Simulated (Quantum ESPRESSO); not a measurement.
# V2O3 (Karelianite): parallel and opposed starts

Wanted: the moments of V2O3 (Karelianite) and the energy of each order that was tried.

Calculated with Quantum ESPRESSO 7.5; PBE with U = 3.2 eV on V d (ortho-atomic projectors); plane waves with GBRV 1.5 PBE potentials, no spin-orbit coupling.

## 1. Set-up

It takes space group R-3c (No. 167, trigonal). Conventional cell: a = 4.952 Å, b = 4.952 Å, c = 14.002 Å, α = 90.00°, β = 90.00°, γ = 120.00°. Nearest to V lie 6 O at 1.96 to 2.06 Å. Nearest to O lie 4 V at 1.96 to 2.06 Å. Farther neighbours and most contacts between anions are not listed.

The cell comes from the Crystallography Open Database.

## 2. Start 1: ferro ++++

The signs are those of the starting moments on the seeded atoms, the atoms that are given a moment.

pw.in

```
&CONTROL
  calculation = 'scf'
  prefix = 'pwscf'
  outdir = './tmp'
  pseudo_dir = './pseudo'
  disk_io = 'nowf'
/
&SYSTEM
  ibrav = 0
  celldm(1) = 8
  nat = 10
  ntyp = 2
  ecutwfc = 40
  ecutrho = 280
  nbnd = 62
  occupations = 'smearing'
  smearing = 'fd'
  degauss = 0.00367493
  nspin = 2
  starting_magnetization(1) = 0.1538
  starting_magnetization(2) = 0
/
&ELECTRONS
  conv_thr = 2d-08
  electron_maxstep = 150
  mixing_beta = 0.3
/
ATOMIC_SPECIES
V      50.9415 v_pbe_v1.4.uspp.F.UPF
O      15.9990 o_pbe_v1.2.uspp.F.UPF
CELL_PARAMETERS alat
   0.5848702355717    0.3376749879451    1.1024977165342
  -0.5848702355717    0.3376749879451    1.1024977165342
   0.0000000000000   -0.6753499758902    1.1024977165342
ATOMIC_POSITIONS crystal
V       0.3463000000    0.3463000000    0.3463000000
V       0.1537000000    0.1537000000    0.1537000000
V       0.6537000000    0.6537000000    0.6537000000
V       0.8463000000    0.8463000000    0.8463000000
O       0.5650000000    0.9350000000    0.2500000000
O       0.2500000000    0.5650000000    0.9350000000
O       0.9350000000    0.2500000000    0.5650000000
O       0.4350000000    0.0650000000    0.7500000000
O       0.7500000000    0.4350000000    0.0650000000
O       0.0650000000    0.7500000000    0.4350000000
K_POINTS automatic
6 6 6 0 0 0
HUBBARD {ortho-atomic}
U V-3d 3.2000
```

Run with:

```console
OMP_NUM_THREADS=1 mpirun -n 4 pw.x -nk 4 -in pw.in > pw.out
```

The log of the run:

```text
Program PWSCF v.7.5 starts

     Message from routine setup:
     using ibrav=0 with symmetry is DISCOURAGED, use correct ibrav instead

     K-points division:     npool     =       4
     Subspace diagonalization in iterative solution of the eigenvalue problem:

     G-vector sticks info
     --------------------
     sticks:   dense  smooth     PW     G-vecs:    dense   smooth      PW
     Sum        1917    1091    339                52895    22817    3895

     Using Slab Decomposition

     bravais-lattice index     =            0
     lattice parameter (alat)  =       8.0000  a.u.
     unit-cell volume          =     668.8940 (a.u.)^3
     number of atoms/cell      =           10
     number of atomic types    =            2
     number of electrons       =        88.00
     number of Kohn-Sham states=           62
     kinetic-energy cutoff     =      40.0000  Ry
     charge density cutoff     =     280.0000  Ry
     scf convergence threshold =      2.0E-08
     mixing beta               =       0.3000
     number of iterations used =            8  plain     mixing
     Exchange-correlation= SLA  PW   PBE  PBE
                           (   1   4   3   4   0   0   0)
     Hubbard projectors: ortho-atomic
     Hubbard parameters of DFT+U (Dudarev formulation) in eV:
     U(V-3d) =  3.2000

     Internal variables: lda_plus_u =T, lda_plus_u_kind = 0

     Internal variables: orbital_resolved =F, hub_pot_fix =F, apply_U = F

     celldm(1)=   8.000000  celldm(2)=   0.000000  celldm(3)=   0.000000
     celldm(4)=   0.000000  celldm(5)=   0.000000  celldm(6)=   0.000000

     crystal axes: (cart. coord. in units of alat)
               a(1) = (   0.584870   0.337675   1.102498 )
               a(2) = (  -0.584870   0.337675   1.102498 )
               a(3) = (   0.000000  -0.675350   1.102498 )

     reciprocal axes: (cart. coord. in units 2 pi/alat)
               b(1) = (  0.854890  0.493571  0.302344 )
               b(2) = ( -0.854890  0.493571  0.302344 )
               b(3) = (  0.000000 -0.987143  0.302344 )

     PseudoPot. # 1 for V  read from file:
     v_pbe_v1.4.uspp.F.UPF
     Pseudo is Ultrasoft + core correction, Zval = 13.0
     Generated by new atomic code, or converted to UPF format
     Using radial grid of  853 points,  6 beta functions with:
                l(1) =   0
                l(2) =   0
                l(3) =   1
                l(4) =   1
                l(5) =   2
                l(6) =   2
     Q(r) pseudized with  8 coefficients,  rinner =    1.100   1.100   1.100
                                                       1.100   1.100

     PseudoPot. # 2 for O  read from file:
     o_pbe_v1.2.uspp.F.UPF
     Pseudo is Ultrasoft + core correction, Zval =  6.0
     Generated by new atomic code, or converted to UPF format
     Using radial grid of  737 points,  5 beta functions with:
                l(1) =   0
                l(2) =   0
                l(3) =   1
                l(4) =   1
                l(5) =   2
     Q(r) pseudized with  8 coefficients,  rinner =    0.900   0.900   0.900
                                                       0.900   0.900

     atomic species   valence    mass     pseudopotential
     V                13.00    50.94150     V ( 1.00)
     O                 6.00    15.99900     O ( 1.00)

     Starting magnetic structure
     atomic species   magnetization
     V               0.154
     O               0.000

     12 Sym. Ops., with inversion, found ( 6 have fractional translation)

   Cartesian axes

     site n.     atom                  positions (alat units)
         1        V      tau(   1) = (   0.0000000  -0.0000000   1.1453849  )
         2        V      tau(   2) = (  -0.0000000  -0.0000000   0.5083617  )
         3        V      tau(   3) = (  -0.0000000  -0.0000000   2.1621083  )
         4        V      tau(   4) = (   0.0000000   0.0000000   2.7991315  )
         5        O      tau(   5) = (  -0.2164020   0.3376750   1.9293710  )
         6        O      tau(   6) = (  -0.1842341  -0.3562471   1.9293710  )
         7        O      tau(   7) = (   0.4006361   0.0185721   1.9293710  )
         8        O      tau(   8) = (   0.2164020  -0.3376750   1.3781221  )
         9        O      tau(   9) = (   0.1842341   0.3562471   1.3781221  )
        10        O      tau(  10) = (  -0.4006361  -0.0185721   1.3781221  )

     number of k points=    32  Fermi-Dirac smearing, width (Ry)=  0.0037
                       cart. coord. in units 2pi/alat
        k(    1) = (   0.0000000   0.0000000   0.0000000), wk =   0.0046296
        k(    2) = (   0.0000000  -0.1645238   0.0503906), wk =   0.0277778
        k(    3) = (   0.0000000  -0.3290475   0.1007813), wk =   0.0277778
        k(    4) = (   0.0000000   0.4935713  -0.1511719), wk =   0.0138889
        k(    5) = (  -0.1424817  -0.0822619   0.1007813), wk =   0.0277778
        [... 27 further k-points ...]

     Dense  grid:    52895 G-vectors     FFT dimensions: (  60,  60,  60)

     Smooth grid:    22817 G-vectors     FFT dimensions: (  48,  48,  48)

     Check: negative core charge=   -0.000004
     Generating pointlists ...
     new r_m :   0.1913 (alat units)  1.5302 (a.u.) for type    1
     new r_m :   0.1913 (alat units)  1.5302 (a.u.) for type    2

     Initial potential from superposition of free atoms

     starting charge      87.9951, renormalised to      88.0000

     negative rho (up, down):  1.645E-03 1.193E-03

     STARTING HUBBARD OCCUPATIONS:

     =================== HUBBARD OCCUPATIONS ===================
     ------------------------ ATOM    1 ------------------------
     Tr[ns(  1)] (up, down, total) =   3.00000  0.00000  3.00000
     Atomic magnetic moment for atom   1 =   3.00000
     [... lines left out ...]
     ------------------------ ATOM    2 ------------------------
     Tr[ns(  2)] (up, down, total) =   3.00000  0.00000  3.00000
     Atomic magnetic moment for atom   2 =   3.00000
     [... lines left out ...]
     ------------------------ ATOM    3 ------------------------
     Tr[ns(  3)] (up, down, total) =   3.00000  0.00000  3.00000
     Atomic magnetic moment for atom   3 =   3.00000
     [... lines left out ...]
     ------------------------ ATOM    4 ------------------------
     Tr[ns(  4)] (up, down, total) =   3.00000  0.00000  3.00000
     Atomic magnetic moment for atom   4 =   3.00000
     [... lines left out ...]
     Number of occupied Hubbard levels =   12.0000

     Atomic wfc used for Hubbard projectors are orthogonalized

     Starting wfcs are   64 randomized atomic wfcs

     Self-consistent Calculation

     iteration #  1     ecut=    40.00 Ry     beta= 0.30
     Davidson diagonalization with overlap
     ethr =  1.00E-02,  avg # of iterations =  3.8

     =================== HUBBARD OCCUPATIONS ===================
     ------------------------ ATOM    1 ------------------------
     Tr[ns(  1)] (up, down, total) =   2.45509  0.38573  2.84082
     Atomic magnetic moment for atom   1 =   2.06935
     [... lines left out ...]
     ------------------------ ATOM    2 ------------------------
     Tr[ns(  2)] (up, down, total) =   2.45509  0.38573  2.84082
     Atomic magnetic moment for atom   2 =   2.06935
     [... lines left out ...]
     ------------------------ ATOM    3 ------------------------
     Tr[ns(  3)] (up, down, total) =   2.45509  0.38573  2.84082
     Atomic magnetic moment for atom   3 =   2.06935
     [... lines left out ...]
     ------------------------ ATOM    4 ------------------------
     Tr[ns(  4)] (up, down, total) =   2.45509  0.38573  2.84082
     Atomic magnetic moment for atom   4 =   2.06935
     [... lines left out ...]
     Number of occupied Hubbard levels =   11.3633

     negative rho (up, down):  6.542E-04 3.485E-03

     total energy              =    -773.47021666 Ry
     estimated scf accuracy    <       2.95097417 Ry

     total magnetization       =     8.00 Bohr mag/cell
     absolute magnetization    =     8.52 Bohr mag/cell

     iteration #  2     ecut=    40.00 Ry     beta= 0.30
     Davidson diagonalization with overlap
     ethr =  3.35E-03,  avg # of iterations =  2.1

     negative rho (up, down):  0.000E+00 4.650E-03

     total energy              =    -774.09840215 Ry
     estimated scf accuracy    <       0.22408962 Ry

     total magnetization       =     8.00 Bohr mag/cell
     absolute magnetization    =     9.01 Bohr mag/cell

     iteration #  3     ecut=    40.00 Ry     beta= 0.30
     Davidson diagonalization with overlap
     ethr =  2.55E-04,  avg # of iterations =  1.8

     negative rho (up, down):  0.000E+00 6.742E-03

     total energy              =    -774.15905704 Ry
     estimated scf accuracy    <       0.09509064 Ry

     total magnetization       =     8.00 Bohr mag/cell
     absolute magnetization    =     8.85 Bohr mag/cell

     [... further iterations left out ...]

     iteration # 10     ecut=    40.00 Ry     beta= 0.30
     Davidson diagonalization with overlap
     ethr =  5.06E-08,  avg # of iterations =  1.0

     negative rho (up, down):  0.000E+00 8.179E-03

     total energy              =    -774.21135760 Ry
     estimated scf accuracy    <       0.00001551 Ry

     total magnetization       =     8.00 Bohr mag/cell
     absolute magnetization    =     8.46 Bohr mag/cell

     iteration # 11     ecut=    40.00 Ry     beta= 0.30
     Davidson diagonalization with overlap
     ethr =  1.76E-08,  avg # of iterations =  1.6

     negative rho (up, down):  0.000E+00 8.182E-03

     total energy              =    -774.21136391 Ry
     estimated scf accuracy    <       0.00000035 Ry

     total magnetization       =     8.00 Bohr mag/cell
     absolute magnetization    =     8.46 Bohr mag/cell

     iteration # 12     ecut=    40.00 Ry     beta= 0.30
     Davidson diagonalization with overlap
     ethr =  4.03E-10,  avg # of iterations =  2.0

     negative rho (up, down):  0.000E+00 8.177E-03

     total energy              =    -774.21136435 Ry
     estimated scf accuracy    <       0.00000006 Ry

     total magnetization       =     8.00 Bohr mag/cell
     absolute magnetization    =     8.46 Bohr mag/cell

     iteration # 13     ecut=    40.00 Ry     beta= 0.30
     Davidson diagonalization with overlap
     ethr =  6.81E-11,  avg # of iterations =  2.0

     negative rho (up, down):  0.000E+00 8.176E-03

     Magnetic moment per site  (integrated on atomic sphere of radius R)
     atom   1 (R=0.191)  charge=  9.7368  magn=  1.5505
     atom   2 (R=0.191)  charge=  9.7368  magn=  1.5505
     atom   3 (R=0.191)  charge=  9.7368  magn=  1.5505
     atom   4 (R=0.191)  charge=  9.7368  magn=  1.5505
     atom   5 (R=0.191)  charge=  5.4972  magn= -0.0294
     atom   6 (R=0.191)  charge=  5.4972  magn= -0.0294
     atom   7 (R=0.191)  charge=  5.4972  magn= -0.0294
     atom   8 (R=0.191)  charge=  5.4972  magn= -0.0294
     atom   9 (R=0.191)  charge=  5.4972  magn= -0.0294
     atom  10 (R=0.191)  charge=  5.4972  magn= -0.0294

     End of self-consistent calculation

     =================== HUBBARD OCCUPATIONS ===================
     ------------------------ ATOM    1 ------------------------
     Tr[ns(  1)] (up, down, total) =   2.68011  0.65125  3.33136
     Atomic magnetic moment for atom   1 =   2.02886
     [... lines left out ...]
     ------------------------ ATOM    2 ------------------------
     Tr[ns(  2)] (up, down, total) =   2.68011  0.65125  3.33136
     Atomic magnetic moment for atom   2 =   2.02886
     [... lines left out ...]
     ------------------------ ATOM    3 ------------------------
     Tr[ns(  3)] (up, down, total) =   2.68011  0.65125  3.33136
     Atomic magnetic moment for atom   3 =   2.02886
     [... lines left out ...]
     ------------------------ ATOM    4 ------------------------
     Tr[ns(  4)] (up, down, total) =   2.68011  0.65125  3.33136
     Atomic magnetic moment for atom   4 =   2.02886
     [... lines left out ...]
     Number of occupied Hubbard levels =   13.3255

     [... lines left out ...]
     the Fermi energy is    12.7921 ev

!    total energy              =    -774.21136458 Ry
     estimated scf accuracy    <          8.7E-09 Ry
     smearing contrib. (-TS)   =      -0.00029792 Ry
     internal energy E=F+TS    =    -774.21106666 Ry

     The total energy is F=E-TS. E is the sum of the following terms:
     one-electron contribution =    -274.04788407 Ry
     hartree contribution      =     184.43577949 Ry
     xc contribution           =    -123.15821565 Ry
     ewald contribution        =    -561.98757545 Ry
     Hubbard energy            =       0.54682903 Ry

     total magnetization       =     8.00 Bohr mag/cell
     absolute magnetization    =     8.46 Bohr mag/cell

     convergence has been achieved in  13 iterations

=------------------------------------------------------------------------------=
   JOB DONE.
=------------------------------------------------------------------------------=
```

Wall time 1.9 min (4 MPI ranks of Arm Neoverse V1, shared host); peak memory 0.75 GiB.

Spin moment in the atom's sphere by atom:

```
atom  spin moment in the atom's sphere (μB)
  V1                                   1.55
  V2                                   1.55
  V3                                   1.55
  V4                                   1.55
  O5                                  -0.03
  O6                                  -0.03
  O7                                  -0.03
  O8                                  -0.03
  O9                                  -0.03
 O10                                  -0.03
```

Read from the output:

```
smearing term TS       : 0.004053 eV
magnetization          : 8 μB
absolute magnetization : 8.462 μB
final state            : ferromagnetic
```

[end of part 1 of 3]

[Logs and program files are shortened in this print: banners, set-up blocks, solver, clock and traceback lines can be left out without a mark of their own.]

[Logs are printed without paths, hosts, clocks, repeated set-up lines and the standing remarks that a program may print on its own settings, such as how far it seeks lower states.]

[Hosts, paths, dates, database ids (printed as entryN), source tags and the programs' standing remarks are cut or masked in the printed files.]

[Where a cell is said to come from a database of computed structures, the database is the Materials Project.]
